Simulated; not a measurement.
# Carriers in SiGe (alloy, x = 0.5, one random ordering in a cell of 16 atoms, cell built by hand)

Wanted: the gap, valleys, effective masses and constant-relaxation-time transport of SiGe (alloy, x = 0.5, one random ordering in a cell of 16 atoms, cell built by hand).

Calculated with an electronic-structure code; DFT r2SCAN, scalar-relativistic, plane waves, PAW; PAW set soft_1.

The structure was built from a prototype and need not be the compound's stable phase.

### Step 1. The structure

The structure is monoclinic, space group Cm (No. 8). Conventional cell: a = 13.581 Å, b = 7.841 Å, c = 7.841 Å, α = 90.00°, β = 125.26°, γ = 90.00°. Nearest to Ge lie 1 Ge at 2.40 Å and 3 Si at 2.40 Å. Nearest to Si lie 2 Si at 2.40 Å and 2 Ge at 2.40 Å. Ge has 3 Si at 2.40 Å and 1 Ge at 2.40 Å nearest. Nearest to Si lie 1 Si at 2.40 Å and 3 Ge at 2.40 Å. Nearest to Ge lie 2 Ge at 2.40 Å and 2 Si at 2.40 Å. Nearest to Si lie 3 Ge at 2.40 Å and 1 Si at 2.40 Å. Farther neighbours are not listed.

### Step 2. A first look on a coarse mesh

A cheap first run: it tells metal from semiconductor and sets the mesh and the occupations of what follows.

Input file input.yaml:

```yaml
crystal:
  lattice:
    - [6.790598, -3.920554, 0.0]
    - [6.790598, 3.920554, 0.0]
    - [-4.527065, 0.0, 6.402237]
  atoms:
    - { symbol: Ge, position: [0.0, 0.0, 0.0] }
    - { symbol: Si, position: [0.0, 0.5, 0.5] }
    - { symbol: Si, position: [0.5, 0.0, 0.5] }
    - { symbol: Ge, position: [0.5, 0.5, 0.0] }
    - { symbol: Si, position: [0.0, 0.0, 0.5] }
    - { symbol: Ge, position: [0.0, 0.5, 0.0] }
    - { symbol: Ge, position: [0.5, 0.0, 0.0] }
    - { symbol: Si, position: [0.5, 0.5, 0.5] }
    - { symbol: Ge, position: [0.125, 0.125, 0.375] }
    - { symbol: Si, position: [0.125, 0.625, 0.875] }
    - { symbol: Si, position: [0.625, 0.125, 0.875] }
    - { symbol: Si, position: [0.625, 0.625, 0.375] }
    - { symbol: Si, position: [0.125, 0.125, 0.875] }
    - { symbol: Ge, position: [0.125, 0.625, 0.375] }
    - { symbol: Ge, position: [0.625, 0.125, 0.375] }
    - { symbol: Ge, position: [0.625, 0.625, 0.875] }
kpoints:
  mp_grid: { grid: [4, 4, 4] }
hamiltonian:
  xc: r2scan
  pseudopotentials: { kind: paw, paw: { folder: soft_1 } }
scf:
  occupations: { method: gaussian, width: 0.1 }
output:
  forces: true
  stress: true
  eigenvalues: true
```

The run is started by

```
> dft run input.yaml --threads 4 --pin off --max-ram 10240MiB --backend cpu --events-out ev --progress --plain --runs-dir out
```

Numbers of over 12 decimals in the logs are rounded to 6 here.

What it wrote:

```text
Engine: dft, x86_64-unknown-linux-gnu
Pseudopotentials: kind: paw
Pseudopotential: Ge, paw, valence charge 14, recommended cutoff 500 eV (meta_gga), soft_1/Ge.paw
Pseudopotential: Si, paw, valence charge 4, recommended cutoff 500 eV (meta_gga), soft_1/Si.paw
Functional definition: r2SCAN
  parameter k0 = 0.174
  parameter k1 = 0.065
  parameter a1 = 4.9479
  exchange = r2scan_x(k0 = k0, k1 = k1, a1 = a1)
  correlation = r2scan_c
Crystal: 16 atoms, lattice volume = 340.892 Å³
Basis set: ecut = 500 eV, 8657 PW (Γ), exchange–correlation on 240×240×240 points (64 copies of the dense FFT grid, shifted against one another)
Bands: 88, of which v1, the nominal top of the filled ones, is band 72 counted from 1 (71 counted from 0)
Symmetry: 2 space group operations
Space group: Cm (ITA 8), of the structure as read, at distance tolerance 7.0e-5 Å
k-points: 24 of 64 (time reversal used)
Non-local potential: Ge, projectors of the file, l = 0: 2, l = 1: 2, l = 2: 3, l = 3: 1
Non-local potential: Si, projectors of the file, l = 0: 2, l = 1: 2, l = 2: 1
PAW form: soft (Blöchl's): semilocal exchange-correlation on the pseudo side does not see the compensation charge
PAW frozen core: Ge, regenerated for the run's functional (the file was generated under x = pbe(κ = 0.804, μ = 0.219515), c = pbe(β = 0.066725))
PAW frozen core: Si, regenerated for the run's functional (the file was generated under x = pbe(κ = 0.804, μ = 0.219515), c = pbe(β = 0.066725))
PAW one-centre angular grid: Ge, 590 points (default); XC on 160 Gauss nodes
PAW one-centre angular grid: Si, 302 points (default); XC on 160 Gauss nodes
Initial density: superposition of atomic densities (chi_scale 0.1, normalization cell, long waves kept (reshape's long-wave potential 0.02 eV rms))
Initial wavefunctions: pseudopotential atomic-orbital guess
Functional: x = r2scan, c = r2scan; τ floored in thin density (d = 2e-4 eV/Å³)
SCF iter   1: F=—  HF=-39535.119325 eV  |F-HF|=—  |Δ(HF+E_count)|=         —  Δρ=4.21e-2  dr2=4.88e0  dr2_τ=6.78e-2  ethr=3.10e-3  ⟨swp⟩=7.5  Hψ=9047  notcnv=0
preconditioner: auto → Resta (q_TF=auto, 2.363 Å⁻¹)  ε∞=4.4  [insulator: Δε(μ)=0.720 eV  Ē_g=8.704 eV  σ=0.100 eV  W_gap=1.00  n_scr=64 (ndim 8)  ℏωp=16.1 eV  f_vac=0.000  D(μ)=0.00/eV (n_scr^D=0)  ε∞_Penn≈4.4]
SCF iter   2: F=—  HF=-39535.337734 eV  |F-HF|=—  |Δ(HF+E_count)|=   2.18e-1  Δρ=2.59e-2  dr2=1.95e0  dr2_τ=6.07e-3  ethr=3.10e-3  ⟨swp⟩=2.1  Hψ=2609  notcnv=0  defer=219
SCF iter   3: F=—  HF=-39535.569793 eV  |F-HF|=—  |Δ(HF+E_count)|=   2.32e-1  Δρ=3.06e-3  dr2=4.58e-2  dr2_τ=4.52e-4  ethr=1.35e-3  ⟨swp⟩=3.7  Hψ=2840  notcnv=0  defer=200
automatic band count: iteration 3 solves 87 bands in place of 88: the levels show a gap, and the empty bands left out lie too high to hold charge; the band table lists the bands solved (type scf.n_extra_bands for more)
SCF iter   4: F=—  HF=-39535.551391 eV  |F-HF|=—  |Δ(HF+E_count)|=   1.84e-2  Δρ=1.60e-3  dr2=1.02e-2  dr2_τ=8.28e-5  ethr=3.18e-5  ⟨swp⟩=2.0  Hψ=3616  notcnv=0  defer=176
automatic band count: iteration 4 solves 86 bands in place of 87: the levels show a gap, and the empty bands left out lie too high to hold charge; the band table lists the bands solved (type scf.n_extra_bands for more)
SCF iter   5: F=—  HF=-39535.554718 eV  |F-HF|=—  |Δ(HF+E_count)|=   3.33e-3  Δρ=5.23e-4  dr2=9.21e-4  dr2_τ=1.46e-5  ethr=7.08e-6  ⟨swp⟩=2.0  Hψ=3616  notcnv=0  defer=176
SCF iter   6: F=—  HF=-39535.555262 eV  |F-HF|=—  |Δ(HF+E_count)|=   5.45e-4  Δρ=7.88e-5  dr2=1.95e-5  dr2_τ=2.96e-7  ethr=6.40e-7  ⟨swp⟩=2.0  Hψ=2656  notcnv=0  defer=176
SCF iter   7: F=—  HF=-39535.555388 eV  |F-HF|=—  |Δ(HF+E_count)|=   1.26e-4  Δρ=2.30e-5  dr2=1.46e-6  dr2_τ=2.01e-8  ethr=1.35e-8  ⟨swp⟩=2.0  Hψ=3792  notcnv=0  defer=176
SCF iter   8: F=—  HF=-39535.555387 eV  |F-HF|=—  |Δ(HF+E_count)|=   1.72e-6  Δρ=8.79e-6  dr2=1.81e-7  dr2_τ=3.07e-9  ethr=1.01e-9  ⟨swp⟩=2.0  Hψ=3616  notcnv=0  defer=176
SCF iter   9: F=-39535.555387 eV  HF=-39535.555387 eV  |F-HF|=5.67e-9  |Δ(HF+E_count)|=   1.96e-8  Δρ=1.66e-6  dr2=9.44e-9  dr2_τ=1.85e-10  ethr=6.94e-11  ⟨swp⟩=12.8  Hψ=9223  notcnv=0
SCF 1 converged in 9 iterations: F = -39535.555387 eV  dr2 = 9.44e-9
  greatest PAW one-centre occupation: 0.998 electrons in one spin orbital (limit 2), on the Ge atom at site 15 (counted from 0), in its partial waves of l = 2
SCF converged after 9 iterations
Free energy (F): -39535.555387 eV
Harris-Foulkes:  -39535.555387 eV  (|F-HF|=5.67e-9)
Internal energy: -39535.555387 eV  (E = F + TS)
E sigma→0 (E₀):  -39535.555387 eV
Fermi energy:    7.702145 eV
--- Per-component energies (eV) ---
  E_band       = -1302.369721
  E_kinetic    = 1065.546625
  E_local      = -20737.938225  (includes V_loc(G=0)·N_el)
  E_nonlocal   = 1925.585677
  E_hartree    = 9897.651232
  E_xc         = -948.449483
  E_vxc        = -952.752420  (∫ρ·V_xc dr)
  E_paw        = -20360.502910  (= ΣΔE_a)
  E_vpaw       = -2442.387121  (= ΣTr[D̂ρ^β])
  E_aug_tail   = 0.000080  (compensation charges beyond the density's cutoff)
  E_vtau       = 44.266182  (kinetic-family band-sum trace: ∫τ·v_τ [+ j·A + Jᵃ·Aᵃ] dr)
  E_ewald      = -10368.150832
  E_core_change = -9.297550  (= ΣΔE_core)
  E_smearing   = -0.000000  (= −TS)
  E_closure    = -0.000000  (closes the sum)
  Σ components = -39535.555387   (vs F -39535.555387, Δ=0.00e0)
--- Forces (eV/Å), atoms counted from 1 ---
  atom   1  Ge     0.00042725     0.00000000    -0.47997186
  atom   2  Si    -0.18558712     0.32091210     0.29159526
  atom   3  Si    -0.18558712    -0.32091210     0.29159526
  atom   4  Ge    -0.42598637     0.00000000     0.11731014
  atom   5  Si     0.00003565     0.00000000     0.42081205
  atom   6  Ge     0.21205753    -0.36860262    -0.32729474
  atom   7  Ge     0.21205753     0.36860262    -0.32729474
  atom   8  Si     0.36974423     0.00000000    -0.10902080
  atom   9  Ge    -0.01590391     0.00000000     0.46837315
  atom  10  Si    -0.01063888     0.00067205    -0.40212145
  atom  11  Si    -0.01063888    -0.00067205    -0.40212145
  atom  12  Si    -0.01444352     0.00000000     0.41563744
  atom  13  Si     0.01055518     0.00000000    -0.41244836
  atom  14  Ge     0.01573716     0.00079558     0.46016313
  atom  15  Ge     0.01573716    -0.00079558     0.46016313
  atom  16  Ge     0.01243402     0.00000000    -0.46537590
  max |Σ_I F_I| component: 2.90e-7 eV/Å
--- Stress (GPa, compression-positive) ---
        0.140089       0.000000       0.002258
        0.000000       0.140564       0.000000
        0.002258       0.000000       0.222898
  P = ⅓ Tr σ = 0.1679 GPa (1.679 kbar)
--- Band table (eV; the first three rows and the last of 24) ---
  k-point 0: bands = [... 68 lower, 5.9722, 7.3167, 7.3313, 7.3315, 8.0634, 8.1213, 8.1475, 8.2120, ... 10 higher]
  k-point 1: bands = [... 68 lower, 6.0671, 6.0680, 7.0019, 7.0021, 8.3931, 8.4561, 8.5213, 8.6260, ... 10 higher]
  k-point 2: bands = [... 68 lower, 6.3896, 6.3896, 6.5187, 6.5188, 8.9261, 8.9516, 8.9610, 9.0184, ... 10 higher]
  k-point 23: bands = [... 68 lower, 6.4126, 6.4151, 6.4913, 6.4940, 8.8267, 8.9483, 8.9686, 9.0026, ... 10 higher]
```

Elapsed: 91 s, on 4 threads of Intel Xeon at 2.50GHz (Skylake/Cascade Lake), shared host; peak memory 2 GiB; 3.5 min of CPU time.

This step gave:

* free energy: -39535.5554 eV
* pressure: 0.1679 GPa
* energy per atom: -2470.9722 eV
* volume per atom: 21.31 Å³/atom
* VBM k: 0, 0, 0
* CBM k: 0, 0, 0
* gap on the ground-state mesh: 0.7318 eV
* direct gap on the ground-state mesh: 0.7318 eV

Force by atom:

```
atom  x (eV/Å)  y (eV/Å)  z (eV/Å)   size
 Ge1     0.000     0.000    -0.480  0.480
 Si2    -0.186     0.321     0.292  0.472
 Si3    -0.186    -0.321     0.292  0.472
 Ge4    -0.426     0.000     0.117  0.442
 Si5     0.000     0.000     0.421  0.421
 Ge6     0.212    -0.369    -0.327  0.537
 Ge7     0.212     0.369    -0.327  0.537
 Si8     0.370     0.000    -0.109  0.385
 Ge9    -0.016     0.000     0.468  0.469
Si10    -0.011     0.001    -0.402  0.402
Si11    -0.011    -0.001    -0.402  0.402
Si12    -0.014     0.000     0.416  0.416
Si13     0.011     0.000    -0.412  0.413
Ge14     0.016     0.001     0.460  0.460
Ge15     0.016    -0.001     0.460  0.460
Ge16     0.012     0.000    -0.465  0.466
```

The cell starts near rest (0.2 GPa), and the mesh shows a gap of 0.73 eV.

### Step 3. Relaxing the structure, k-mesh 4×4×4

Band edges move by tens of meV for each per cent of volume, so cell and ions are relaxed before anything is read from the bands.

Changes to input.yaml since step 2:

```diff
@@ -28,3 +28,3 @@
 scf:
-  occupations: { method: gaussian, width: 0.1 }
+  occupations: { method: gaussian, width: 0.02 }
 output:
@@ -33 +33,6 @@
   eigenvalues: true
+relax:
+  adjacent_minimum: "off"
+  f_tol: 0.005
+  max_steps: 80
+  cell: { stress_tol: 0.05 }
```

What it wrote:

```text
[...]
Crystal: 16 atoms, lattice volume = 340.892 Å³
Basis set: ecut = 500 eV, 8657 PW (Γ), exchange–correlation on 240×240×240 points (64 copies of the dense FFT grid, shifted against one another)
Bands: 88, of which v1, the nominal top of the filled ones, is band 72 counted from 1 (71 counted from 0)
Symmetry: 2 space group operations
[...]
k-points: 24 of 64 (time reversal used)
[...]
SCF iter   1: F=—  HF=-39535.119427 eV  |F-HF|=—  |Δ(HF+E_count)|=         —  Δρ=4.21e-2  dr2=4.88e0  dr2_τ=6.77e-2  ethr=3.10e-3  ⟨swp⟩=7.1  Hψ=8666  notcnv=0  defer=23
[...]
SCF iter   9: F=-39535.555387 eV  HF=-39535.555387 eV  |F-HF|=5.14e-9  |Δ(HF+E_count)|=   1.86e-8  Δρ=1.55e-6  dr2=8.84e-9  dr2_τ=1.65e-10  ethr=6.94e-11  ⟨swp⟩=12.9  Hψ=10118  notcnv=0
SCF 1 converged in 9 iterations: F = -39535.555387 eV  dr2 = 8.84e-9
[...]
relax step   1: F+E_penalty+E_count = -39535.55538661 eV  Δ(F+E_penalty+E_count) = +0.000e0 eV  max|allowed force component| = 4.800e-1 eV/Å  Δτ_max = 0.0000 Å  P = +0.168 GPa  Ω = 340.892 Å³  (9 SCF iters, dr2 threshold 1.00e-7 eV, accepted)
Crystal: 16 atoms, lattice volume = 341.495 Å³
[...]
iter 1 solved again at ethr=1.92e-5 eV; its pass at ethr=3.10e-3 eV (dr2=2.76e-2 eV) is discarded
[...]
SCF iter   6: F=-39535.652994 eV  HF=-39535.652994 eV  |F-HF|=1.89e-7  |Δ(HF+E_count)|=   4.54e-6  Δρ=1.30e-5  dr2=6.36e-7  dr2_τ=4.68e-9  ethr=1.11e-9  ⟨swp⟩=7.8  Hψ=10068  notcnv=0
SCF 2 converged in 6 iterations: F = -39535.652994 eV  dr2 = 6.36e-7
relax step   2: F+E_penalty+E_count = -39535.65299404 eV  Δ(F+E_penalty+E_count) = -9.761e-2 eV  max|allowed force component| = 1.176e-1 eV/Å  Δτ_max = 0.0334 Å  P = -0.024 GPa  Ω = 341.495 Å³  energy of the carried Pulay correction = -8.218e-5 eV  (6 SCF iters, dr2 threshold 1.60e-6 eV, accepted)
Crystal: 16 atoms, lattice volume = 341.475 Å³
[...]
SCF iter   5: F=-39535.655513 eV  HF=-39535.655513 eV  |F-HF|=8.94e-8  |Δ(HF+E_count)|=   8.85e-7  Δρ=9.88e-6  dr2=4.51e-7  dr2_τ=3.27e-9  ethr=6.00e-10  ⟨swp⟩=10.4  Hψ=10077  notcnv=0
SCF 3 converged in 5 iterations: F = -39535.655513 eV  dr2 = 4.51e-7
relax step   3: F+E_penalty+E_count = -39535.65551284 eV  Δ(F+E_penalty+E_count) = -2.519e-3 eV  max|allowed force component| = 1.448e-2 eV/Å  Δτ_max = 0.0093 Å  P = -0.010 GPa  Ω = 341.475 Å³  energy of the carried Pulay correction = -7.951e-5 eV  (5 SCF iters, dr2 threshold 8.64e-7 eV, accepted)
[...]
relax step   4: F+E_penalty+E_count = -39535.65557740 eV  Δ(F+E_penalty+E_count) = -6.456e-5 eV  max|allowed force component| = 1.108e-3 eV/Å  Δτ_max = 0.0009 Å  P = +0.008 GPa  Ω = 341.398 Å³  energy of the carried Pulay correction = -6.898e-5 eV  (5 SCF iters, dr2 threshold 1.31e-8 eV, accepted)
[...]
SCF iter   1: F=—  HF=-39535.655501 eV  |F-HF|=—  |Δ(HF+E_count)|=         —  Δρ=2.07e-6  dr2=8.00e-9  dr2_τ=4.42e-10  ethr=3.45e-7  ⟨swp⟩=3.7  Hψ=14335  notcnv=0
eigensolver tolerance schedule: the retry pair's looser diagonalisation over-reported the residual by 62205.55 of it (diagonalisation noise at an unbounded share of the residual, at the tolerance the schedule requests for it); recorded, not acted on — ethr = c·dr2/N_el stays at c = 1.0e-1
[...]
SCF iter   2: F=—  HF=-39535.655615 eV  |F-HF|=—  |Δ(HF+E_count)|=   1.14e-4  Δρ=1.52e-6  dr2=5.53e-9  dr2_τ=4.10e-10  ethr=5.55e-12  ⟨swp⟩=4.0  Hψ=5808  notcnv=0
[...]
SCF iter   6: F=-39535.655615 eV  HF=-39535.655615 eV  |F-HF|=7.28e-11  |Δ(HF+E_count)|=  8.00e-11  Δρ=9.70e-8  dr2=2.80e-11  dr2_τ=4.31e-13  ethr=1.00e-12  ⟨swp⟩=4.0  Hψ=5891  notcnv=0
SCF 5 converged in 6 iterations: F = -39535.655615 eV  dr2 = 2.80e-11
relax step   5: F+E_penalty+E_count = -39535.65561487 eV  Δ(F+E_penalty+E_count) = -3.748e-5 eV  max|allowed force component| = 1.107e-3 eV/Å  Δτ_max = 0.0000 Å  P = +0.008 GPa  Ω = 341.398 Å³  stress off target by 9.18e-3 GPa  SCF on the basis re-selected at this cell (its energy is not comparable with the rows above)  (6 SCF iters)
basis re-selected at this cell: Δ(F+E_penalty+E_count) = -3.748e-5 eV, ΔP = +0.000 GPa vs the last step (what re-selecting the basis moved, of the pressure what is left beyond the Pulay correction that the steps carried, after the strain that the cell walked since its last selection, with what the two solves' SCF thresholds leave and, on support functions, any second-order correction that the steps lacked; it is no m [...]
SCF converged after 6 iterations
Free energy (F): -39535.655615 eV
[...]
Internal energy: -39535.655615 eV  (E = F + TS)
E sigma→0 (E₀):  -39535.655615 eV
Fermi energy:    7.601335 eV
[...]
--- Forces (eV/Å), atoms counted from 1 ---
  atom   1  Ge    -0.00003660     0.00000000     0.00027523
  atom   2  Si     0.00010347    -0.00057493     0.00095350
  atom   3  Si     0.00010347     0.00057493     0.00095350
  atom   4  Ge     0.00027447     0.00000000     0.00107393
  atom   5  Si     0.00016007     0.00000000     0.00059667
  atom   6  Ge    -0.00020063     0.00037479     0.00017473
  atom   7  Ge    -0.00020063    -0.00037479     0.00017473
  atom   8  Si     0.00002613     0.00000000    -0.00110692
  atom   9  Ge     0.00008902     0.00000000    -0.00030805
  atom  10  Si     0.00025275     0.00003495    -0.00083586
  atom  11  Si     0.00025275    -0.00003495    -0.00083586
  atom  12  Si    -0.00081288     0.00000000    -0.00072233
  atom  13  Si    -0.00003856     0.00000000    -0.00047990
  atom  14  Ge    -0.00012137     0.00004048    -0.00020750
  atom  15  Ge    -0.00012137    -0.00004048    -0.00020750
  atom  16  Ge     0.00027035     0.00000000     0.00050078
  max |Σ_I F_I| component: 8.46e-7 eV/Å
--- Stress (GPa, compression-positive) ---
        0.008746       0.000000       0.000590
        0.000000       0.009179       0.000000
        0.000590       0.000000       0.005923
  P = ⅓ Tr σ = 0.0079 GPa (0.079 kbar)
--- Band table (eV; the first three rows and the last of 24) ---
  k-point 0: bands = [... 68 lower, 6.0396, 7.2778, 7.3032, 7.3056, 7.8971, 8.0098, 8.0313, 8.1444, ... 12 higher]
  k-point 1: bands = [... 68 lower, 6.0465, 6.0557, 6.9788, 6.9801, 8.3088, 8.4087, 8.5138, 8.5962, ... 12 higher]
  k-point 2: bands = [... 68 lower, 6.3484, 6.3484, 6.5148, 6.5153, 8.8406, 8.8589, 8.9540, 8.9862, ... 12 higher]
  k-point 23: bands = [... 68 lower, 6.3495, 6.3544, 6.5168, 6.5189, 8.6698, 8.9054, 8.9425, 8.9475, ... 12 higher]
--- Relaxed structure (4 steps of the walk, 4 accepted, 1 SCFs on fresh bases) ---
  F+E_penalty+E_count = -39535.65561487 eV   max|allowed force component| = 1.107e-3 eV/Å   (the final SCF, on the basis selected at the relaxed cell)
  cell:  # Å, volume = 341.3981 Å³
    - [6.795283, -3.923328, 0.000220842]
    - [6.795283, 3.923328, 0.000220842]
    - [-4.529980, 0.0, 6.402638]
  atoms:
    - { symbol: Ge, position: [-0.0015075, -0.0015075, -0.00431974] }
    - { symbol: Si, position: [-0.00247735, 0.502487, 0.502700] }
    - { symbol: Si, position: [0.502487, -0.00247735, 0.502700] }
    - { symbol: Ge, position: [0.498461, 0.498461, 0.00113767] }
    - { symbol: Si, position: [0.00132608, 0.00132608, 0.503784] }
    - { symbol: Ge, position: [0.00278606, 0.497216, -0.00294584] }
    - { symbol: Ge, position: [0.497216, 0.00278606, -0.00294584] }
    - { symbol: Si, position: [0.501301, 0.501301, 0.498728] }
    - { symbol: Ge, position: [0.126462, 0.126462, 0.379425] }
    - { symbol: Si, position: [0.123667, 0.623683, 0.870976] }
    - { symbol: Si, position: [0.623683, 0.123667, 0.870976] }
    - { symbol: Si, position: [0.626376, 0.626376, 0.379175] }
    - { symbol: Si, position: [0.123632, 0.123632, 0.870954] }
    - { symbol: Ge, position: [0.126517, 0.626510, 0.379460] }
    - { symbol: Ge, position: [0.626510, 0.126517, 0.379460] }
    - { symbol: Ge, position: [0.623560, 0.623560, 0.870736] }
```

Wall time 6.6 min (4 threads); peak memory 2.1 GiB.

Step by step:

```
step  energy less that of the first step (eV)  largest force component (eV/Å)  pressure (GPa)  volume (Å³)
   1                                   0.0000                          0.4800            0.17       340.89
   2                                  -0.0976                          0.1176           -0.02       341.49
   3                                  -0.1001                          0.0145           -0.01       341.48
   4                                  -0.1002                          0.0011            0.01       341.40
  5*                                  -0.1002                          0.0011            0.01       341.40
```

Relaxation steps marked * repeat the geometry before them on a plane-wave basis chosen anew for their cell, so energy and pressure can jump there.

The run keeps the 2 symmetry operations that it works with, so distortions that break them were not tested.

```csv
cell as run,before,after,change
a (Å),7.841,7.847,+0.1 %
b (Å),7.841,7.847,+0.1 %
c (Å),7.841,7.843,+0.0 %
α (°),120.00,120.01,+0.0 %
β (°),120.00,120.01,+0.0 %
volume (Å³/atom),21.31,21.34,+0.1 %
```

The atoms that moved most (Å, as changes of fractional coordinates times the final cell):

| atom | dx | dy | dz | length |
| --- | --- | --- | --- | --- |
| Ge7 | 0.013 | 0.022 | -0.019 | 0.032 |
| Ge6 | 0.013 | -0.022 | -0.019 | 0.032 |
| Si2 | -0.012 | 0.019 | 0.017 | 0.029 |
| Si3 | -0.012 | -0.019 | 0.017 | 0.029 |
| Ge14 | 0.000 | 0.000 | 0.029 | 0.029 |
| Ge15 | 0.000 | 0.000 | 0.029 | 0.029 |
| Ge9 | 0.000 | 0.000 | 0.028 | 0.028 |
| Ge1 | -0.001 | 0.000 | -0.028 | 0.028 |

This step gave:

| Item | Value |
| --- | --- |
| free energy | -39535.6556 eV |
| pressure | 0.007949 GPa |
| energy per atom | -2470.9785 eV |
| volume per atom | 21.34 Å³/atom |
| gap on the ground-state mesh | 0.5915 eV |
| direct gap on the ground-state mesh | 0.5915 eV |

The relaxation ends with a largest force component of 0.0011 eV/Å and a pressure of 0.01 GPa.

[end of part 1 of 3]

[Launcher and loader lines and one remark on files are left out of these logs.]

[Logs are printed without paths, hosts, clocks, repeated set-up lines and the standing remarks that a program may print on its own settings, such as how far it seeks lower states.]

[Hosts, paths, dates, database ids (printed as entryN), source tags and the programs' standing remarks are cut or masked in the printed files.]
